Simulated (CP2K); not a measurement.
# Near-edge X-ray absorption of vinylene carbonate by TDDFT, part 2 of 2

Aim: the absorption lines of gas-phase vinylene carbonate (C K edge), atom by atom, and how they depend on functional, basis and the core-level correction.

CP2K 2026.2; core excitations of vinylene carbonate by linear-response TDDFT with core-valence separation.

So far. Step 2 (Relaxing the start structure): The optimisation converged. Bond lengths (Å): O1–C2 1.202, C2–O3 1.389, C2–O6 1.386, O3–C4 1.392, C4–C5 1.336, C5–O6 1.393, C–H 1.082. Step 4 (GW2X correction, C K edge): Against PBEh(45%) in aug-cc-pVDZ, the leading lines move by +6.66 eV (C2, to 291.95) and +6.13 eV (C4, to 289.14).

### Step 5. Another functional, C K edge

Level of this step: core excitations by linear-response TDDFT with core-valence separation, all-electron GAPW, PBE (CP2K).

Changed: functional from PBEh(45%) to PBE.

Contents of run.inp:

```
&GLOBAL
  PROJECT mol
  RUN_TYPE ENERGY
  PRINT_LEVEL LOW
  PREFERRED_DIAG_LIBRARY SCALAPACK
&END GLOBAL
&FORCE_EVAL
  &DFT
    BASIS_SET_FILE_NAME EMSL_BASIS_SETS
    POTENTIAL_FILE_NAME POTENTIAL
    AUTO_BASIS RI_XAS MEDIUM
    CHARGE 0
    &MGRID
      CUTOFF 300
      REL_CUTOFF 50
      NGRIDS 5
    &END MGRID
    &QS
      METHOD GAPW
    &END QS
    &POISSON
      PERIODIC NONE
      PSOLVER WAVELET
    &END POISSON
    &SCF
      SCF_GUESS ATOMIC
      EPS_SCF 1.0E-07
      MAX_SCF 60
    &END SCF
    &XC
      &XC_FUNCTIONAL
        &PBE
        &END PBE
      &END XC_FUNCTIONAL
    &END XC
    &XAS_TDP
      &DONOR_STATES
        DEFINE_EXCITED BY_INDEX
        ATOM_LIST 2 4
        STATE_TYPES 1s 1s
        N_SEARCH 6
        LOCALIZE
      &END DONOR_STATES
      TAMM_DANCOFF T
      N_EXCITED 30
      GRID C 150 200
      &KERNEL
        RI_REGION 3
        &XC_FUNCTIONAL
          &PBE
          &END PBE
        &END XC_FUNCTIONAL
      &END KERNEL
    &END XAS_TDP
    &LOCALIZE
    &END LOCALIZE
  &END DFT
  &SUBSYS
    &CELL
      ABC 13 13 13
      PERIODIC NONE
    &END CELL
    &TOPOLOGY
      &CENTER_COORDINATES
      &END CENTER_COORDINATES
    &END TOPOLOGY
    &COORD
      O     2.490224    0.003811    0.390245
      C     1.302421    0.003461    0.205797
      O     0.538478    1.076288   -0.233965
      C    -0.780176    0.639155   -0.314941
      C    -0.836421   -0.642600    0.059080
      O     0.446210   -1.071069    0.391785
      H    -1.521857    1.353205   -0.646258
      H    -1.638879   -1.362250    0.148256
    &END COORD
    &KIND O
      BASIS_SET aug-cc-pVDZ
      POTENTIAL ALL
    &END KIND
    &KIND C
      BASIS_SET aug-cc-pVDZ
      POTENTIAL ALL
    &END KIND
    &KIND H
      BASIS_SET aug-cc-pVDZ
      POTENTIAL ALL
    &END KIND
  &END SUBSYS
&END FORCE_EVAL
```

Launch:

```sh
> OMP_NUM_THREADS=2 cp2k.psmp -i run.inp -o run.out
```

Numbers of over 12 decimals in the logs are rounded to 6 here.

What it wrote:

```text
 [... SCF ...]
 Total energy:                                              -340.863694
 [...]
  # Start of calculations for donor state of type 1s for atom   2 of kind C
    The following localized MO(s) have been associated with the donor state(s)
    based on the overlap with the components of a minimal STO basis:
                                             Spin   MO index     overlap(sum)
                                                1          4          1.00643
[...]
Mulliken population analysis retricted to the associated MO(s) yields:
                                                  Spin  MO index     charge
                                                     1         5      0.986
    Calculations done:
    First singlet XAS excitation energy (eV):                270.604773
  !===========================================================================!
  !     End of TDDFPT driven X-rays absorption spectroscopy calculations      !
  !===========================================================================!
 ENERGY| Total FORCE_EVAL ( QS ) energy [hartree]           -340.863694
```

The job ended after 49 s (2 threads of Arm Neoverse V2, shared host; peak memory 1.1 GiB).

Against PBEh(45%) in aug-cc-pVDZ, the leading lines move by -11.36 eV (C2, to 273.93) and -12.40 eV (C4, to 270.61); the strength of C2's goes from 0.0818 to 0.0511. The next line of C2 over the strength cut lies 1.16 eV higher, against 3.90.

### Step 6. Another basis, C K edge

Changed: basis from aug-cc-pVDZ to aug-pc-1.

Contents of run.inp:

```
&GLOBAL
  PROJECT mol
  RUN_TYPE ENERGY
  PRINT_LEVEL LOW
  PREFERRED_DIAG_LIBRARY SCALAPACK
&END GLOBAL
&FORCE_EVAL
  &DFT
    BASIS_SET_FILE_NAME EMSL_BASIS_SETS
    POTENTIAL_FILE_NAME POTENTIAL
    AUTO_BASIS RI_XAS MEDIUM
    CHARGE 0
    &MGRID
      CUTOFF 300
      REL_CUTOFF 50
      NGRIDS 5
    &END MGRID
    &QS
      METHOD GAPW
    &END QS
    &POISSON
      PERIODIC NONE
      PSOLVER WAVELET
    &END POISSON
    &SCF
      SCF_GUESS ATOMIC
      EPS_SCF 1.0E-07
      MAX_SCF 60
    &END SCF
    &XC
      &XC_FUNCTIONAL
        &HYB_GGA_XC_PBEH
          _BETA 0.45
        &END HYB_GGA_XC_PBEH
      &END XC_FUNCTIONAL
      &HF
        FRACTION 0.45
        &MEMORY
          MAX_MEMORY 3600
        &END MEMORY
      &END HF
    &END XC
    &XAS_TDP
      &DONOR_STATES
        DEFINE_EXCITED BY_INDEX
        ATOM_LIST 2 4
        STATE_TYPES 1s 1s
        N_SEARCH 6
        LOCALIZE
      &END DONOR_STATES
      TAMM_DANCOFF T
      N_EXCITED 30
      GRID C 150 200
      &KERNEL
        RI_REGION 3
        &XC_FUNCTIONAL
          &HYB_GGA_XC_PBEH
            _BETA 0.45
          &END HYB_GGA_XC_PBEH
        &END XC_FUNCTIONAL
        &EXACT_EXCHANGE
          FRACTION 0.45
        &END EXACT_EXCHANGE
      &END KERNEL
    &END XAS_TDP
    &LOCALIZE
    &END LOCALIZE
  &END DFT
  &SUBSYS
    &CELL
      ABC 13 13 13
      PERIODIC NONE
    &END CELL
    &TOPOLOGY
      &CENTER_COORDINATES
      &END CENTER_COORDINATES
    &END TOPOLOGY
    &COORD
      O     2.490224    0.003811    0.390245
      C     1.302421    0.003461    0.205797
      O     0.538478    1.076288   -0.233965
      C    -0.780176    0.639155   -0.314941
      C    -0.836421   -0.642600    0.059080
      O     0.446210   -1.071069    0.391785
      H    -1.521857    1.353205   -0.646258
      H    -1.638879   -1.362250    0.148256
    &END COORD
    &KIND O
      BASIS_SET aug-pc-1
      POTENTIAL ALL
    &END KIND
    &KIND C
      BASIS_SET aug-pc-1
      POTENTIAL ALL
    &END KIND
    &KIND H
      BASIS_SET aug-pc-1
      POTENTIAL ALL
    &END KIND
  &END SUBSYS
&END FORCE_EVAL
```

What it wrote:

```text
 [... SCF ...]
 Total energy:                                              -340.755475
 [...]
  # Start of calculations for donor state of type 1s for atom   2 of kind C
    The following localized MO(s) have been associated with the donor state(s)
    based on the overlap with the components of a minimal STO basis:
                                             Spin   MO index     overlap(sum)
                                                1          4          0.99951
[...]
Mulliken population analysis retricted to the associated MO(s) yields:
                                                  Spin  MO index     charge
                                                     1         5      0.994
    Calculations done:
    First singlet XAS excitation energy (eV):                282.732761
  !===========================================================================!
  !     End of TDDFPT driven X-rays absorption spectroscopy calculations      !
  !===========================================================================!
 ENERGY| Total FORCE_EVAL ( QS ) energy [hartree]           -340.755475
```

The job ended after 57 s (2 threads; peak memory 1.6 GiB).

Against PBEh(45%) in aug-cc-pVDZ, the leading lines move by -0.17 eV (C2, to 285.12) and -0.28 eV (C4, to 282.73); the strength of C2's goes from 0.0818 to 0.0864.

```csv
atom,energy (eV),states,"strength, one atom"
C2 (bonded to 3 O),285.12,1,0.0864
,289.01,1,0.0046
,290.98,1,0.0758
,291.18,1,0.0077
"C4 (bonded to C, O and H), 2 alike",282.73,1,0.0582
,285.47,1,0.0322
,286.02,1,0.0095
,286.99,1,0.0033
```

### Step 7. Full TDDFT, C K edge

Changed: the Tamm–Dancoff approximation dropped. The orbitals of the earlier run with this functional and basis are copied in, so most of the SCF is skipped.

Contents of run.inp:

```
&GLOBAL
  PROJECT mol
  RUN_TYPE ENERGY
  PRINT_LEVEL LOW
  PREFERRED_DIAG_LIBRARY SCALAPACK
&END GLOBAL
&FORCE_EVAL
  &DFT
    BASIS_SET_FILE_NAME EMSL_BASIS_SETS
    POTENTIAL_FILE_NAME POTENTIAL
    AUTO_BASIS RI_XAS MEDIUM
    CHARGE 0
    &MGRID
      CUTOFF 300
      REL_CUTOFF 50
      NGRIDS 5
    &END MGRID
    &QS
      METHOD GAPW
    &END QS
    &POISSON
      PERIODIC NONE
      PSOLVER WAVELET
    &END POISSON
    &SCF
      SCF_GUESS RESTART
      EPS_SCF 1.0E-07
      MAX_SCF 60
    &END SCF
    &XC
      &XC_FUNCTIONAL
        &HYB_GGA_XC_PBEH
          _BETA 0.45
        &END HYB_GGA_XC_PBEH
      &END XC_FUNCTIONAL
      &HF
        FRACTION 0.45
        &MEMORY
          MAX_MEMORY 3600
        &END MEMORY
      &END HF
    &END XC
    &XAS_TDP
      &DONOR_STATES
        DEFINE_EXCITED BY_INDEX
        ATOM_LIST 2 4
        STATE_TYPES 1s 1s
        N_SEARCH 6
        LOCALIZE
      &END DONOR_STATES
      TAMM_DANCOFF F
      N_EXCITED 30
      GRID C 150 200
      &KERNEL
        RI_REGION 3
        &XC_FUNCTIONAL
          &HYB_GGA_XC_PBEH
            _BETA 0.45
          &END HYB_GGA_XC_PBEH
        &END XC_FUNCTIONAL
        &EXACT_EXCHANGE
          FRACTION 0.45
        &END EXACT_EXCHANGE
      &END KERNEL
    &END XAS_TDP
    &LOCALIZE
    &END LOCALIZE
  &END DFT
  &SUBSYS
    &CELL
      ABC 13 13 13
      PERIODIC NONE
    &END CELL
    &TOPOLOGY
      &CENTER_COORDINATES
      &END CENTER_COORDINATES
    &END TOPOLOGY
    &COORD
      O     2.490224    0.003811    0.390245
      C     1.302421    0.003461    0.205797
      O     0.538478    1.076288   -0.233965
      C    -0.780176    0.639155   -0.314941
      C    -0.836421   -0.642600    0.059080
      O     0.446210   -1.071069    0.391785
      H    -1.521857    1.353205   -0.646258
      H    -1.638879   -1.362250    0.148256
    &END COORD
    &KIND O
      BASIS_SET aug-cc-pVDZ
      POTENTIAL ALL
    &END KIND
    &KIND C
      BASIS_SET aug-cc-pVDZ
      POTENTIAL ALL
    &END KIND
    &KIND H
      BASIS_SET aug-cc-pVDZ
      POTENTIAL ALL
    &END KIND
  &END SUBSYS
&END FORCE_EVAL
```

What it wrote:

```text
 [... SCF ...]
 Total energy:                                              -340.855641
 [...]
  # Start of calculations for donor state of type 1s for atom   2 of kind C
    The following localized MO(s) have been associated with the donor state(s)
    based on the overlap with the components of a minimal STO basis:
                                             Spin   MO index     overlap(sum)
                                                1          4          1.00359
[...]
Mulliken population analysis retricted to the associated MO(s) yields:
                                                  Spin  MO index     charge
                                                     1         5      0.991
    Calculations done:
    First singlet XAS excitation energy (eV):                283.012366
  !===========================================================================!
  !     End of TDDFPT driven X-rays absorption spectroscopy calculations      !
  !===========================================================================!
 ENERGY| Total FORCE_EVAL ( QS ) energy [hartree]           -340.855641
```

The job ended after 18 s (2 threads; peak memory 1.6 GiB; 31 s of CPU time).

Against PBEh(45%) in aug-cc-pVDZ, the leading lines stay where they were.

### Step 8. Scalar relativity, C K edge

Changed: relativity from none to ZORA.

Contents of run.inp:

```
&GLOBAL
  PROJECT mol
  RUN_TYPE ENERGY
  PRINT_LEVEL LOW
  PREFERRED_DIAG_LIBRARY SCALAPACK
&END GLOBAL
&FORCE_EVAL
  &DFT
    BASIS_SET_FILE_NAME EMSL_BASIS_SETS
    POTENTIAL_FILE_NAME POTENTIAL
    AUTO_BASIS RI_XAS MEDIUM
    CHARGE 0
    &MGRID
      CUTOFF 300
      REL_CUTOFF 50
      NGRIDS 5
    &END MGRID
    &QS
      METHOD GAPW
    &END QS
    &POISSON
      PERIODIC NONE
      PSOLVER WAVELET
    &END POISSON
    &SCF
      SCF_GUESS ATOMIC
      EPS_SCF 1.0E-07
      MAX_SCF 60
    &END SCF
    &RELATIVISTIC
      METHOD ZORA
      ZORA_TYPE MP
      TRANSFORMATION ATOM
    &END RELATIVISTIC
    &XC
      &XC_FUNCTIONAL
        &HYB_GGA_XC_PBEH
          _BETA 0.45
        &END HYB_GGA_XC_PBEH
      &END XC_FUNCTIONAL
      &HF
        FRACTION 0.45
        &MEMORY
          MAX_MEMORY 3600
        &END MEMORY
      &END HF
    &END XC
    &XAS_TDP
      &DONOR_STATES
        DEFINE_EXCITED BY_INDEX
        ATOM_LIST 2 4
        STATE_TYPES 1s 1s
        N_SEARCH 6
        LOCALIZE
      &END DONOR_STATES
      TAMM_DANCOFF T
      N_EXCITED 30
      GRID C 150 200
      &KERNEL
        RI_REGION 3
        &XC_FUNCTIONAL
          &HYB_GGA_XC_PBEH
            _BETA 0.45
          &END HYB_GGA_XC_PBEH
        &END XC_FUNCTIONAL
        &EXACT_EXCHANGE
          FRACTION 0.45
        &END EXACT_EXCHANGE
      &END KERNEL
    &END XAS_TDP
    &LOCALIZE
    &END LOCALIZE
  &END DFT
  &SUBSYS
    &CELL
      ABC 13 13 13
      PERIODIC NONE
    &END CELL
    &TOPOLOGY
      &CENTER_COORDINATES
      &END CENTER_COORDINATES
    &END TOPOLOGY
    &COORD
      O     2.490224    0.003811    0.390245
      C     1.302421    0.003461    0.205797
      O     0.538478    1.076288   -0.233965
      C    -0.780176    0.639155   -0.314941
      C    -0.836421   -0.642600    0.059080
      O     0.446210   -1.071069    0.391785
      H    -1.521857    1.353205   -0.646258
      H    -1.638879   -1.362250    0.148256
    &END COORD
    &KIND O
      BASIS_SET aug-cc-pVDZ
      POTENTIAL ALL
    &END KIND
    &KIND C
      BASIS_SET aug-cc-pVDZ
      POTENTIAL ALL
    &END KIND
    &KIND H
      BASIS_SET aug-cc-pVDZ
      POTENTIAL ALL
    &END KIND
  &END SUBSYS
&END FORCE_EVAL
```

What it wrote:

```text
 [... SCF ...]
 Total energy:                                              -341.129938
 [...]
  # Start of calculations for donor state of type 1s for atom   2 of kind C
    The following localized MO(s) have been associated with the donor state(s)
    based on the overlap with the components of a minimal STO basis:
                                             Spin   MO index     overlap(sum)
                                                1          4          1.00361
[...]
Mulliken population analysis retricted to the associated MO(s) yields:
                                                  Spin  MO index     charge
                                                     1         5      0.982
    Calculations done:
    First singlet XAS excitation energy (eV):                283.314867
  !===========================================================================!
  !     End of TDDFPT driven X-rays absorption spectroscopy calculations      !
  !===========================================================================!
 ENERGY| Total FORCE_EVAL ( QS ) energy [hartree]           -341.129938
```

Run time: 61 s. Hardware: 2 threads; peak memory 1.6 GiB.

Against PBEh(45%) in aug-cc-pVDZ, the leading lines move by +0.28 eV (C2, to 285.57) and +0.30 eV (C4, to 283.31).

### Step 9. The C K edge level by level

```csv
level,exact exchange (%),C2 (eV),C4 (eV)
PBE,0,273.93,270.61
PBEh(45%),45,285.29,283.01
PBEh(45%) + GW2X,45,291.95,289.14
```

Leading lines.

### Step 10. Results

| Item | Value |
| --- | --- |
| C 1s ionisation energy, PBEh(45%) + GW2X | C2 298.24 and C4 294.67 eV |
| C K edge, leading lines, PBEh(45%) + GW2X | C2 291.95 eV and C4 289.14 eV |

What this shows: ZORA raises the C K line by 0.28 eV in this basis. At the C K edge the leading line of C2 moves from 273.9 eV (PBE) to 285.3 eV (PBEh(45%)); with GW2X it lies at 291.9 eV (PBEh(45%)). At PBEh(45%) + GW2X the leading lines run from C4 (bonded to C, O and H) to C2 (bonded to 3 O) over 2.81 eV. Lines are vertical, at one geometry, with no vibrational structure. GW2X ionisation energies and lines can be off by 1 to 2 eV either way, and a good line position may hide errors that cancel. These values hold no scalar relativity, about 0.1 eV for C 1s. Rydberg lines, and the discretised continuum above threshold, depend on the basis and the box.

[Banner, clock and machine lines of the logs are left out without a mark of their own.]

[Logs are printed without paths, hosts, clocks, repeated set-up lines and the standing remarks that a program may print on its own settings, such as how far it seeks lower states.]

[Hosts, paths, dates, database ids (printed as entryN), source tags and the programs' standing remarks are cut or masked in the printed files.]
